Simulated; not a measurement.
# What other settings do to the phonons of AgBr (model cell, started as layered BN type), part 3 of 3

Aim: a phonon run on AgBr (model cell, started as layered BN type) at the usual settings, then tests of other inputs against it.

DFT PBE, scalar-relativistic, plane waves, PAW; PAW set soft_1.

So far, highest frequency on the path or at a solved wavevector (cm⁻¹): step 3 (phonons on a q mesh) 142; step 5 (k-mesh 10×10×6, q mesh 2×2×2, other threshold) 141.

The structure was built from a prototype and need not be the compound's stable phase.

### Step 6. Test: Fermi-Dirac smearing 0.025 eV

The change under test: Fermi-Dirac smearing 0.025 eV. Smearing changes how the states near the Fermi level or the gap screen a displacement. Against the base run the input also has a 2×2×2 q mesh, no typed dielectric and Born tensors and a 10×10×6 k mesh.

File input.yaml:

```yaml
crystal:
  lattice:
    - [4.7134688954, 0.0, 0.0]
    - [-2.3567344477, 4.0819838033, 0.0]
    - [0.0, 0.0, 6.2006314807]
  atoms:
    - { symbol: Ag, position: [0.3333333333, 0.6666666667, 0.25] }
    - { symbol: Ag, position: [0.6666666667, 0.3333333333, 0.75] }
    - { symbol: Br, position: [0.6666666667, 0.3333333333, 0.25] }
    - { symbol: Br, position: [0.3333333333, 0.6666666667, 0.75] }
kpoints:
  mp_grid: { grid: [10, 10, 6] }
hamiltonian:
  xc: pbe
  pseudopotentials: { kind: paw, paw: { folder: soft_1 } }
scf:
  occupations: { method: fermi_dirac, width: 0.025 }
output:
  eigenvalues: true
phonons:
  method: dfpt
  qmesh: [2, 2, 2]
  temperatures: { t_max: 1000, t_step: 50 }
  qpath:
    path:
      - [[0.0, 0.0, 0.0], [0.5, 0.0, 0.0], [0.33333333, 0.33333333, 0.0], [0.0, 0.0, 0.0], [0.0, 0.0, 0.5], [0.5, 0.0, 0.5], [0.33333333, 0.33333333, 0.5], [0.0, 0.0, 0.5]]
      - [[0.5, 0.0, 0.5], [0.5, 0.0, 0.0]]
      - [[0.33333333, 0.33333333, 0.5], [0.33333333, 0.33333333, 0.0]]
    npoints: 10
```

Started as:

```bash
$ dft run input.yaml --threads 4 --pin off --max-ram 10240MiB --backend cpu --events-out ev --progress --plain --runs-dir out
```

Numbers of over 12 decimals in the logs are rounded to 6 here.

Output:

```text
[...]
Crystal: 4 atoms, lattice volume = 119.302 Å³
Basis set: ecut = 420 eV, 2283 PW (Γ), exchange–correlation on 64×64×96 points (8 copies of the dense FFT grid, shifted against one another)
Bands: 32, of which v1, the nominal top of the filled ones, is band 26 counted from 1 (25 counted from 0)
Symmetry: 24 space group operations
k-points: 56 of 600
[...]
SCF iter   1: F=—  HF=-20749.734446 eV  |F-HF|=—  |Δ(HF+E_count)|=         —  Δρ=3.96e-2  dr2=2.46e0  ethr=3.10e-3  ⟨swp⟩=6.1  Hψ=7209  notcnv=0
[...]
SCF iter  11: F=-20748.951240 eV  HF=-20748.951240 eV  |F-HF|=2.18e-11  |Δ(HF+E_count)|=  1.49e-10  Δρ=3.62e-8  dr2=1.70e-12  ethr=1.00e-12  ⟨swp⟩=11.9  Hψ=10027  notcnv=0
SCF 1 converged in 11 iterations: F = -20748.951240 eV  dr2 = 1.70e-12
[...]
SCF iter   1: F=—  HF=-20748.951238 eV  |F-HF|=—  |Δ(HF+E_count)|=         —  Δρ=9.43e-7  dr2=8.21e-10  ethr=1.41e-7  ⟨swp⟩=3.2  Hψ=12218  notcnv=0
eigensolver tolerance schedule: the retry pair's looser diagonalisation over-reported the residual by 89508.70 of it (diagonalisation noise at an unbounded share of the residual, at the tolerance the schedule requests for it); recorded, not acted on — ethr = c·dr2/N_el stays at c = 1.0e-1
[...]
SCF iter   2: F=—  HF=-20748.951240 eV  |F-HF|=—  |Δ(HF+E_count)|=   2.46e-6  Δρ=4.79e-7  dr2=2.26e-10  ethr=1.58e-12  ⟨swp⟩=4.1  Hψ=5427  notcnv=0
[...]
SCF iter   5: F=-20748.951240 eV  HF=-20748.951240 eV  |F-HF|=3.64e-12  |Δ(HF+E_count)|=  7.28e-12  Δρ=3.86e-8  dr2=1.35e-12  ethr=1.00e-12  ⟨swp⟩=2.4  Hψ=3770  notcnv=0
SCF 2 converged in 5 iterations: F = -20748.951240 eV  dr2 = 1.35e-12
k-points: 172 of 600 (irreducible under 2 space group operations, time reversal used)
[...]
SCF iter   4: F=-20748.951240 eV  HF=-20748.951240 eV  |F-HF|=2.91e-11  |Δ(HF+E_count)|=  1.82e-11  Δρ=2.47e-7  dr2=6.07e-11  ethr=1.00e-12  ⟨swp⟩=2.0  Hψ=6668  notcnv=0
SCF 3 converged in 4 iterations: F = -20748.951240 eV  dr2 = 6.07e-11
[...]
Bands: 27, of which v1, the nominal top of the filled ones, is band 26 counted from 1 (25 counted from 0)
k-points: 90 of 600 (irreducible under 8 space group operations)
[...]
Eigensolver: Dense (90 Hₖ)
SCF iter   1: F=—  HF=-20748.925084 eV  |F-HF|=—  |Δ(HF+E_count)|=         —  Δρ=2.57e-4  dr2=1.02e-5  ethr=1.00e-1
[...]
SCF iter   4: F=-20748.925110 eV  HF=-20748.925110 eV  |F-HF|=2.27e-8  |Δ(HF+E_count)|=   1.36e-7  Δρ=4.11e-6  dr2=2.06e-8  ethr=6.09e-10
SCF 1 converged in 4 iterations: F = -20748.925110 eV  dr2 = 2.06e-8
[...]
SCF converged after 11 iterations
Free energy (F): -20748.951240 eV
[...]
Internal energy: -20748.951240 eV  (E = F + TS)
E sigma→0 (E₀):  -20748.951240 eV
Fermi energy:    5.594172 eV
[...]
--- Band table (eV; the first three rows and the last of 56) ---
  k-point 0: bands = [... 22 lower, 4.6308, 4.6308, 4.9879, 4.9879, 6.1596, 7.3688, 11.7400, 11.7400, ... 2 higher]
  k-point 1: bands = [... 22 lower, 4.6620, 4.6620, 4.9728, 4.9728, 6.5386, 7.5276, 11.6876, 11.6876, ... 2 higher]
  k-point 2: bands = [... 22 lower, 4.7431, 4.7431, 4.9244, 4.9244, 7.3780, 7.9126, 11.6397, 11.6397, ... 2 higher]
  k-point 55: bands = [... 22 lower, 3.2451, 3.2451, 4.8756, 4.8756, 10.2337, 10.2337, 10.5322, 10.5322, ... 2 higher]
[...]
ASR residual: 1.213e-4 → 0.000e0 eV/Å²; symmetrization residual: 6.545e-6 eV/Å²
  ASR residual per site (eV/Å²): 1.21e-4 1.21e-4 5.19e-5 5.19e-5
[...]
Unit cell's response to a homogeneous field: 3 representative field directions (Σ response iterations 15)
  ε∞ (high-frequency dielectric tensor):
        4.770222     0.000000     0.000000
       -0.000000     4.770222     0.000000
        0.000000     0.000000     4.599907
  ε⁰ (static dielectric tensor): not given — the deck does not say what the cell's rigid motions are, and on a molecule in a box or a wire the rigid rotations would enter the sum over the modes at Γ. For a crystal or a slab, whose only rigid motions are the translations, set phonons.rigid_motions: translations.
  Born effective charges Z* (e; rows j = field, columns β = displacement):
    site 0:
         1.38463   -0.00000    0.00000
         0.00000    1.38463    0.00000
         0.00000    0.00000    1.36381
    site 1:
         1.38463   -0.00000    0.00000
         0.00000    1.38463    0.00000
         0.00000    0.00000    1.36381
    site 2:
        -1.38463    0.00000    0.00000
        -0.00000   -1.38463    0.00000
         0.00000    0.00000   -1.36381
    site 3:
        -1.38463    0.00000    0.00000
        -0.00000   -1.38463    0.00000
         0.00000    0.00000   -1.36381
  Z* charge neutrality: 5.276e-3 e pre-enforcement
  solved inside a basis spanned on the 10×10×6 k-mesh, on 10×10×6 k-points, its susceptibility summed on 14×14×10: ε∞ is read to err by 1.5e-2, Z* by 2.4e-2 e; Z* is corrected for what the basis lacks
  optical modes at Γ without the LO–TO term, one row a degenerate level:
      ω (cm⁻¹)  modes    IR ((D/Å)²/amu)
        -26.84      1             1.8697
         28.20      1             0.0000
         29.86      2             0.0000
         91.87      1             0.0000
        112.63      2             3.8544
        121.94      2             0.0000
  optical modes at Γ + LO–TO along q̂ = [1.0000, 0.0000, 0.0000]:
      ω (cm⁻¹)  modes    IR ((D/Å)²/amu)
        -26.84      1             1.8697
         28.20      1             0.0000
         29.86      2             0.0000
         91.87      1             0.0000
        112.63      1             1.9272
        121.94      2             0.0000
        141.09      1             1.9272
  optical modes at Γ + LO–TO along q̂ = [0.0000, 1.0000, 0.0000]:
      ω (cm⁻¹)  modes    IR ((D/Å)²/amu)
        -26.84      1             1.8697
         28.20      1             0.0000
         29.86      2             0.0000
         91.87      1             0.0000
        112.63      1             1.9272
        121.94      2             0.0000
        141.09      1             1.9272
  optical modes at Γ + LO–TO along q̂ = [0.0000, 0.0000, 1.0000]:
      ω (cm⁻¹)  modes    IR ((D/Å)²/amu)
         28.20      1             0.0000
         29.86      2             0.0000
         80.91      1             1.8697
         91.87      1             0.0000
        112.63      2             3.8544
        121.94      2             0.0000
--- Phonons (arbitrary-q DFPT): 4 irreducible q on the 2×2×2 mesh ---
[...]
interpolated dispersion: 94 rows × 12 modes
[...]
```

It took 4.1 min on 4 threads of Arm Neoverse V2, shared host; peak memory 2.5 GiB.

This step gave:

| Item | Value |
| --- | --- |
| sum-rule residual before enforcement | 1.21e-4 eV/Å² |
| miss of the charge sum rule | 0.005276 e |
| estimated error of the Born charges | 0.02361 e |

Frequencies (cm⁻¹) solved at each irreducible wavevector; negative means imaginary. Frequencies by wavevector, by row:

| q in reciprocal lattice units | star | mode 1 | mode 2 | mode 3 | mode 4 | mode 10 | mode 11 | mode 12 |
| --- | --- | --- | --- | --- | --- | --- | --- | --- |
| 0 0 0 | 1 | -26.8 | 0 | 0 | 0 | 112.6 | 121.9 | 121.9 |
| 0 0 -0.5 | 1 | 21.8 | 21.8 | 21.8 | 21.8 | 117.2 | 117.2 | 117.2 |
| 0 -0.5 0 | 3 | 15.7 | 16 | 23.9 | 34.3 | 127.6 | 129 | 134.1 |
| 0 -0.5 -0.5 | 3 | 27.5 | 27.5 | 35.2 | 35.2 | 128.3 | 129.5 | 129.5 |

Without the LO-TO term. Patterns of degenerate modes are one choice out of their space. Modes at Γ, with each element's share of the kinetic energy (negative means imaginary):

```
mode  frequency (cm⁻¹)  symmetry  Ag %  Br %
   1             -26.8       A2u    43    57
   2               0.0  acoustic    57    43
   3               0.0  acoustic    57    43
   4               0.0  acoustic    57    43
   5              28.2       B1g    96     4
   6              29.9       E2g    65    35
   7              29.9       E2g    65    35
   8              91.9       B1g     4    96
   9             112.6       E1u    43    57
  10             112.6       E1u    43    57
  11             121.9       E2g    35    65
  12             121.9       E2g    35    65
```

With Fermi-Dirac smearing 0.025 eV the modes at Γ move by less than 0.1 cm⁻¹. The gap is many times the width, so the smearing changes the occupations by next to nothing.

### Step 7. Outcome

```yaml
highest_optical_mode_at_the_zone_centre_no_lo_to_term_base: 122 cm⁻¹
lowest_optical_zone_centre_mode_base: -26.9 cm⁻¹
highest_optical_mode_at_the_zone_centre_no_lo_to_term_scf_threshold_1e_07_ev: 122 cm⁻¹
lowest_optical_zone_centre_mode_scf_threshold_1e_07_ev: -26.8 cm⁻¹
highest_optical_mode_at_the_zone_centre_no_lo_to_term_fermi_dirac_smearing_0p025_ev: 122 cm⁻¹
lowest_optical_zone_centre_mode_fermi_dirac_smearing_0p025_ev: -26.8 cm⁻¹
```

Of the tests that ran, the largest move (37.1 cm⁻¹) comes with looser force threshold. With finite displacements and looser force threshold in place of linear response, the modes at Γ move by up to 37.1 cm⁻¹, and the result is not to be trusted. With SCF threshold 1e-07 eV the modes at Γ move by less than 0.1 cm⁻¹. With Fermi-Dirac smearing 0.025 eV the modes at Γ move by less than 0.1 cm⁻¹. The gap is many times the width, so the smearing changes the occupations by next to nothing. The base run itself has imaginary modes: it ran to its end, but the structure is not a minimum. The program warns that the interpolation holds no quadrupole term, so branches close to Γ can be off in this crystal. The starting cell was built on a prototype and not taken from a measurement, so the phase need not exist. These are harmonic frequencies at zero temperature: anharmonic shifts, linewidths and thermal expansion are left out.

[Logs are printed without paths, hosts, clocks, repeated set-up lines and the standing remarks that a program may print on its own settings, such as how far it seeks lower states.]

[Hosts, paths, dates, database ids (printed as entryN), source tags and the programs' standing remarks are cut or masked in the printed files.]
